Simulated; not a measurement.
Entries from a set of simulations; values are calculated unless marked as measured.

CaWCl6, from a guessed structure to a relaxed one. It takes space group R-3 (No. 148, trigonal). Conventional cell: a = 6.291 Å, b = 6.291 Å, c = 17.286 Å, α = 90.00°, β = 90.00°, γ = 120.00°. Nearest to W lie 6 Cl at 2.35 Å. Nearest to Ca lie 6 Cl at 2.73 Å. Nearest to Cl lie 1 W at 2.35 Å and 1 Ca at 2.73 Å. Farther neighbours and most contacts between anions are not listed. The calculation used DFT, PBEsol, plane-wave PAW, files of the set soft_1, scalar-relativistic, no spin, cell and ions relaxed at zero pressure; PAW set soft_1, with cutoff 420 eV, 5×5×5 k-mesh, Fermi-Dirac occupations, smearing width 0.05 eV, PAW set soft 1. The space group, relaxed is R-3, the conventional cell is a = 6.291, b = 6.291, c = 17.286 Å; α = 90.0°, β = 90.0°, γ = 120.0° and the volume per atom is 24.68 Å³ (guess 35.38). It took 1 run, 35 s in all on 4 threads of Arm Neoverse V2, shared host (the runs of this entry). CaWCl6 relaxes to R-3 with a = 6.291, b = 6.291 and c = 17.286 Å. The guessed volume was 43 % too large. Spin-orbit coupling is left out, which can matter for elements this heavy. The runs have no spin, and magnetism wasn't tested.

[Hosts, paths, dates, database ids (printed as entryN), source tags and the programs' standing remarks are cut or masked in the printed files.]
